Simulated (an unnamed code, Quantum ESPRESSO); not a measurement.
# Si3Ag (Fm-3m): zone-centre phonons

Which modes does Si3Ag (Fm-3m) have at the zone centre?

Calculated with Quantum ESPRESSO 7.5; DFT PBE, scalar-relativistic, plane waves, JTH PAW pseudopotentials.

The structure was built from a prototype and need not be the compound's stable phase.

**1. Set-up**

The structure is cubic, space group Fm-3m (No. 225). Conventional cell: a = 6.208 Å, b = 6.208 Å, c = 6.208 Å, α = 90.00°, β = 90.00°, γ = 90.00°. Nearest to Ag lie 14 Si at 2.69 to 3.10 Å. Nearest to Si lie 8 Si at 2.69 Å and 6 Ag at 3.10 Å. Si has 4 Si at 2.69 Å and 4 Ag at 2.69 Å nearest. Farther neighbours are not listed.

**2. A first look**

A cheap run with smearing and empty bands tells whether the crystal has a gap, which decides between fixed occupations and smearing later on.

File probe.in:

```
 &control
    calculation='scf',
    prefix='x',
    outdir='./tmp',
    pseudo_dir='./pseudo',
    tprnfor=.true.,
    tstress=.true.,
    verbosity='high',
 /
 &system
    ibrav=0,
    nat=4,
    ntyp=2,
    ecutwfc=40.0,
    ecutrho=200.0,
    occupations='smearing',
    smearing='gaussian',
    degauss=0.01,
 /
 &electrons
    conv_thr=1.0d-07,
    mixing_beta=0.7,
    electron_maxstep=100,
 /
ATOMIC_SPECIES
 Ag    107.8682  Ag.upf
 Si     28.0850  Si.upf
CELL_PARAMETERS angstrom
    -3.103914580    0.000000000    3.103914580
     0.000000000    3.103914580    3.103914580
    -3.103914580    3.103914580    0.000000000
ATOMIC_POSITIONS crystal
 Ag     0.000000000   0.000000000   0.000000000
 Si     0.500000000   0.500000000   0.500000000
 Si     0.750000000   0.750000000   0.750000000
 Si     0.250000000   0.250000000   0.250000000
K_POINTS automatic
 6 6 6 0 0 0
```

Started as:

```console
OMP_NUM_THREADS=1 mpirun -n 4 pw.x -nk 4 -in probe.in > probe.out
```

Log:

```text
[banners, grids, parts of the stress and lines that vanish by symmetry left out]
Program PWSCF v.7.5
     file Ag.upf: wavefunction(s)  5S 0S 5P 0P 4D 0D renormalized
     file Si.upf: wavefunction(s)  0S 0P renormalized
[...]
kinetic-energy cutoff     =      40.0000  Ry
     charge density cutoff     =     200.0000  Ry
     scf convergence threshold =      1.0E-07
[...]
Exchange-correlation= SLA PW PBX PBC
                           (   1   4   3   4   0   0   0)
[...]
48 Sym. Ops., with inversion, found
[...]
(     0          1          0      )
                  (     0          0          1      )
[...]
(  0.0000000  1.0000000  0.0000000 )
                  ( -0.0000000 -0.0000000  1.0000000 )
[...]
(     1          0         -1      )
                  (     0          0         -1      )
[...]
(     0          1          0      )
[...]
( -1.0000000  0.0000000  0.0000000 )
                  (  0.0000000  1.0000000 -0.0000000 )
[...]
number of k points=    16  Gaussian smearing, width (Ry)=  0.0100
[...]
End of self-consistent calculation
[...]
the Fermi energy is    11.8181 ev
!    total energy              =    -495.36085194 Ry
[...]
convergence has been achieved in  11 iterations
[...]
atom    1 type  1   force =    -0.00000000    0.00000000   -0.00000000
     atom    2 type  2   force =     0.00000000    0.00000000    0.00000000
     atom    3 type  2   force =     0.00000000    0.00000000   -0.00000000
     atom    4 type  2   force =     0.00000000    0.00000000    0.00000000
[...]
Total force =     0.000000     Total SCF correction =     0.000000
[...]
total   stress  (Ry/bohr**3)                   (kbar)     P=       96.49
[...]
XML data file, charge density, pseudopotentials, collected wavefunctions

   JOB DONE.
```

Elapsed: 6.5 s, on 4 MPI ranks of Arm Neoverse V1, shared host; 26 s of CPU time.

Numbers from this step:

- volume per atom: 14.95 Å³
- pressure: 9.649 GPa
- gap on the k-mesh: 0 eV

No gap opens on this mesh, so smearing is kept; the start stands at 9.6 GPa.

**3. Relaxing the cell and atoms**

The relaxation runs at a cutoff a fifth above that of the response, since stress converges more slowly with the basis than frequencies do. Forces and stress are brought to rest with tight thresholds.

File relax.in:

```
 &control
    calculation='vc-relax',
    prefix='x',
    outdir='./tmp',
    pseudo_dir='./pseudo',
    tprnfor=.true.,
    tstress=.true.,
    forc_conv_thr=2.0d-05,
    etot_conv_thr=1.0d-07,
    nstep=40,
 /
 &system
    ibrav=0,
    nat=4,
    ntyp=2,
    ecutwfc=48,
    ecutrho=240.0,
    occupations='smearing',
    smearing='mv',
    degauss=0.02,
 /
 &electrons
    conv_thr=1.0d-11,
    mixing_beta=0.7,
    electron_maxstep=100,
 /
 &ions
 /
 &cell
    press_conv_thr=0.2,
 /
ATOMIC_SPECIES
 Ag    107.8682  Ag.upf
 Si     28.0850  Si.upf
CELL_PARAMETERS angstrom
    -3.103914580    0.000000000    3.103914580
     0.000000000    3.103914580    3.103914580
    -3.103914580    3.103914580    0.000000000
ATOMIC_POSITIONS crystal
 Ag     0.000000000   0.000000000   0.000000000
 Si     0.500000000   0.500000000   0.500000000
 Si     0.750000000   0.750000000   0.750000000
 Si     0.250000000   0.250000000   0.250000000
K_POINTS automatic
 8 8 8 0 0 0
```

Started as:

```console
OMP_NUM_THREADS=1 mpirun -n 4 pw.x -nk 4 -in relax.in > relax.out
```

Log:

```text
[banners, grids, parts of the stress and lines that vanish by symmetry left out]
[banner, memory and clock lines left out]
Program PWSCF v.7.5

[...]
kinetic-energy cutoff     =      48.0000  Ry
     charge density cutoff     =     240.0000  Ry
     scf convergence threshold =      1.0E-11
[...]
energy convergence thresh.=      1.0E-07
     force convergence thresh. =      2.0E-05
     press convergence thresh. =      2.0E-01
     Exchange-correlation= SLA PW PBX PBC
                           (   1   4   3   4   0   0   0)
[...]
48 Sym. Ops., with inversion, found
[...]
number of k points=    29  Marzari-Vanderbilt smearing, width (Ry)=  0.0200
[...]
End of self-consistent calculation
[...]
the Fermi energy is    11.9167 ev
!    total energy              =    -495.35534495 Ry
[...]
convergence has been achieved in  16 iterations
[...]
atom    1 type  1   force =    -0.00000000    0.00000000   -0.00000000
     atom    2 type  2   force =     0.00000000    0.00000000    0.00000000
     atom    3 type  2   force =     0.00000000    0.00000000    0.00000000
     atom    4 type  2   force =    -0.00000000    0.00000000   -0.00000000
     Total force =     0.000000     Total SCF correction =     0.000000
[...]
total   stress  (Ry/bohr**3)                   (kbar)     P=       94.50
[...]
number of bfgs steps    =   0
[...]
CELL_PARAMETERS (angstrom)
[...]
ATOMIC_POSITIONS (crystal)
Ag              -0.0000000000       -0.0000000000        0.0000000000
Si               0.5000000000        0.5000000000        0.5000000000
Si               0.7500000000        0.7500000000        0.7500000000
Si               0.2500000000        0.2500000000        0.2500000000
[...]
New effective cutoffs (rho, wfc):  232.30   46.49
[...]
End of self-consistent calculation
[...]
the Fermi energy is    11.1586 ev
!    total energy              =    -495.36418164 Ry
[...]
convergence has been achieved in  15 iterations
[...]
atom    1 type  1   force =     0.00000000    0.00000000   -0.00000000
     atom    2 type  2   force =     0.00000000    0.00000000    0.00000000
     atom    3 type  2   force =    -0.00000000   -0.00000000    0.00000000
     atom    4 type  2   force =     0.00000000    0.00000000   -0.00000000
     Total force =     0.000000     Total SCF correction =     0.000000
[...]
total   stress  (Ry/bohr**3)                   (kbar)     P=       39.37
[...]
number of bfgs steps    =   1
[...]
CELL_PARAMETERS (angstrom)
[...]
ATOMIC_POSITIONS (crystal)
[...]
New effective cutoffs (rho, wfc):  226.86   45.40
[...]
End of self-consistent calculation
[...]
the Fermi energy is    10.6151 ev
!    total energy              =    -495.36644180 Ry
[...]
convergence has been achieved in  22 iterations
[...]
atom    1 type  1   force =    -0.00000000   -0.00000000   -0.00000000
     atom    2 type  2   force =     0.00000000    0.00000000    0.00000000
     atom    3 type  2   force =    -0.00000000    0.00000000    0.00000000
     atom    4 type  2   force =     0.00000000    0.00000000   -0.00000000
     Total force =     0.000000     Total SCF correction =     0.000000
[...]
total   stress  (Ry/bohr**3)                   (kbar)     P=        5.11
[...]
number of bfgs steps    =   2
[...]
CELL_PARAMETERS (angstrom)
[...]
ATOMIC_POSITIONS (crystal)
[...]
New effective cutoffs (rho, wfc):  226.04   45.24
[...]
End of self-consistent calculation
[...]
the Fermi energy is    10.5340 ev
!    total energy              =    -495.36648578 Ry
[...]
convergence has been achieved in  18 iterations
[...]
atom    1 type  1   force =     0.00000000    0.00000000    0.00000000
     atom    2 type  2   force =    -0.00000000   -0.00000000   -0.00000000
[...]
Total force =     0.000000     Total SCF correction =     0.000000
[...]
total   stress  (Ry/bohr**3)                   (kbar)     P=        0.36
[...]
number of bfgs steps    =   3
[...]
CELL_PARAMETERS (angstrom)
[...]
ATOMIC_POSITIONS (crystal)
[...]
New effective cutoffs (rho, wfc):  225.98   45.23
[...]
End of self-consistent calculation
[...]
the Fermi energy is    10.5279 ev
!    total energy              =    -495.36648600 Ry
[...]
convergence has been achieved in  13 iterations
[...]
Total force =     0.000000     Total SCF correction =     0.000000
[...]
total   stress  (Ry/bohr**3)                   (kbar)     P=        0.00
[...]
number of bfgs steps    =   4
[...]
small trust_radius: resetting bfgs history
[...]
CELL_PARAMETERS (angstrom)
[...]
ATOMIC_POSITIONS (crystal)
[...]
New effective cutoffs (rho, wfc):  225.98   45.23
[...]
End of self-consistent calculation
[...]
the Fermi energy is    10.5279 ev
!    total energy              =    -495.36648600 Ry
[...]
convergence has been achieved in   7 iterations
[...]
atom    1 type  1   force =     0.00000000    0.00000000    0.00000000
     atom    2 type  2   force =     0.00000000    0.00000000    0.00000000
     atom    3 type  2   force =     0.00000000    0.00000000    0.00000000
     atom    4 type  2   force =     0.00000000    0.00000000    0.00000000
     Total force =     0.000000     Total SCF correction =     0.000000
[...]
total   stress  (Ry/bohr**3)                   (kbar)     P=        0.00
[...]
bfgs converged in   6 scf cycles and   5 bfgs steps
[...]
End of BFGS Geometry Optimization
     Final enthalpy           =    -495.3664859978 Ry
     File ./tmp/x.bfgs deleted, as requested
[...]
CELL_PARAMETERS (angstrom)
[...]
ATOMIC_POSITIONS (crystal)
[...]
Si               0.7500000000        0.7500000000        0.7500000000
Si               0.2500000000        0.2500000000        0.2500000000
[...]
Final scf calculation at the relaxed structure.
[...]
kinetic-energy cutoff     =      48.0000  Ry
     charge density cutoff     =     240.0000  Ry
     scf convergence threshold =      1.0E-13
[...]
press convergence thresh. =      2.0E-01
     Exchange-correlation= SLA PW PBX PBC
                           (   1   4   3   4   0   0   0)
[...]
48 Sym. Ops., with inversion, found
[...]
number of k points=    29  Marzari-Vanderbilt smearing, width (Ry)=  0.0200
[...]
c_bands:  1 eigenvalues not converged
     c_bands:  1 eigenvalues not converged
     c_bands:  1 eigenvalues not converged
[...]
End of self-consistent calculation
[...]
the Fermi energy is    10.5278 ev
!    total energy              =    -495.36658745 Ry
[...]
convergence has been achieved in  27 iterations
[...]
atom    1 type  1   force =     0.00000000    0.00000000    0.00000000
     atom    2 type  2   force =     0.00000000    0.00000000    0.00000000
     atom    3 type  2   force =    -0.00000000   -0.00000000    0.00000000
     atom    4 type  2   force =     0.00000000    0.00000000    0.00000000
     Total force =     0.000000     Total SCF correction =     0.000000
[...]
total   stress  (Ry/bohr**3)                   (kbar)     P=       -0.02
[...]
XML data file, charge density, pseudopotentials, collected wavefunctions
```

It took 1.7 min on 4 MPI ranks; 6.9 min of CPU time.

The steps of the relaxation:

| step | energy less that of the first step (eV) | largest force (eV/Å) | pressure (GPa) | volume (Å³) |
| --- | --- | --- | --- | --- |
| 1 | 0.0000 | 0.0000 | 9.45 | 59.81 |
| 2 | -0.1202 | 0.0000 | 3.94 | 62.74 |
| 3 | -0.1510 | 0.0000 | 0.51 | 65.01 |
| 4 | -0.1516 | 0.0000 | 0.04 | 65.36 |
| 5 | -0.1516 | 0.0000 | 0.00 | 65.39 |
| 6 | -0.1516 | 0.0000 | 0.00 | 65.39 |
| 7 | -0.1530 | 0.0000 | 0.00 | 65.39 |

```
conventional cell, symmetrised  before  after  change
                         a (Å)   6.208  6.395  +3.0 %
                         b (Å)   6.208  6.395  +3.0 %
                         c (Å)   6.208  6.395  +3.0 %
              volume (Å³/atom)   14.95  16.35  +9.3 %
```

The relaxed structure:

```cif
data_structure
_symmetry_space_group_name_H-M 'P 1'
_symmetry_Int_Tables_number 1
_cell_length_a 4.5221
_cell_length_b 4.5221
_cell_length_c 4.5221
_cell_angle_alpha 60.000
_cell_angle_beta 60.000
_cell_angle_gamma 60.000
_cell_volume 65.39
loop_
_atom_site_label
_atom_site_type_symbol
_atom_site_fract_x
_atom_site_fract_y
_atom_site_fract_z
_atom_site_occupancy
Ag1 Ag 0.00000 0.00000 0.00000 1
Si2 Si 0.50000 0.50000 0.50000 1
Si3 Si 0.75000 0.75000 0.75000 1
Si4 Si 0.25000 0.25000 0.25000 1
```

The last row of the table of steps is pw.x's closing run on a basis chosen anew for the final cell, so its energy can jump.

Numbers from this step:

```yaml
volume_per_atom: 16.35 Å³
pressure: -0.002 GPa
```

The volume changes by +9.3 % from the cell with which this run began.

**4. Ground state**

The response is built on this ground state, so it is converged far tighter than an energy would need. Smearing stays on, as the first look found no gap above 0.3 eV.

File scf.in:

```
 &control
    calculation='scf',
    prefix='x',
    outdir='./tmp',
    pseudo_dir='./pseudo',
    tprnfor=.true.,
    tstress=.true.,
 /
 &system
    ibrav=0,
    nat=4,
    ntyp=2,
    ecutwfc=40.0,
    ecutrho=200.0,
    occupations='smearing',
    smearing='mv',
    degauss=0.02,
 /
 &electrons
    conv_thr=1.0d-12,
    mixing_beta=0.7,
    electron_maxstep=100,
 /
ATOMIC_SPECIES
 Ag    107.8682  Ag.upf
 Si     28.0850  Si.upf
CELL_PARAMETERS angstrom
    -3.197586704    0.000000000    3.197586704
     0.000000000    3.197586704    3.197586704
    -3.197586704    3.197586704    0.000000000
ATOMIC_POSITIONS crystal
 Ag     0.000000000   0.000000000   0.000000000
 Si     0.500000000   0.500000000   0.500000000
 Si     0.750000000   0.750000000   0.750000000
 Si     0.250000000   0.250000000   0.250000000
K_POINTS automatic
 8 8 8 0 0 0
```

Started as:

```console
OMP_NUM_THREADS=1 mpirun -n 4 pw.x -nk 4 -in scf.in > scf.out
```

Log:

```text
[banners, grids, parts of the stress and lines that vanish by symmetry left out]
[banner, memory and clock lines left out]
Program PWSCF v.7.5

[...]
kinetic-energy cutoff     =      40.0000  Ry
     charge density cutoff     =     200.0000  Ry
     scf convergence threshold =      1.0E-12
[...]
Exchange-correlation= SLA PW PBX PBC
                           (   1   4   3   4   0   0   0)
[...]
48 Sym. Ops., with inversion, found
[...]
number of k points=    29  Marzari-Vanderbilt smearing, width (Ry)=  0.0200
[...]
End of self-consistent calculation
[...]
the Fermi energy is    10.5283 ev
!    total energy              =    -495.36635356 Ry
[...]
convergence has been achieved in  20 iterations
[...]
atom    1 type  1   force =     0.00000000    0.00000000    0.00000000
     atom    2 type  2   force =     0.00000000   -0.00000000    0.00000000
     atom    3 type  2   force =     0.00000000    0.00000000   -0.00000000
     atom    4 type  2   force =     0.00000000    0.00000000    0.00000000
     Total force =     0.000000     Total SCF correction =     0.000000
[...]
total   stress  (Ry/bohr**3)                   (kbar)     P=        0.15
[...]
XML data file, charge density, pseudopotentials, collected wavefunctions
```

Run time: 17 s. Hardware: 4 MPI ranks.

Read from the output:

| Property | Result |
| --- | --- |
| pressure | 0.015 GPa |

The cell stands at 0.015 GPa, close enough for phonons.

(Part 1 of 3 ends here.)

[Host names and launcher messages were left out of these logs when they were recorded.]

[Logs are printed without paths, hosts, clocks, repeated set-up lines and the standing remarks that a program may print on its own settings, such as how far it seeks lower states.]

[Hosts, paths, dates, database ids (printed as entryN), source tags and the programs' standing remarks are cut or masked in the printed files.]
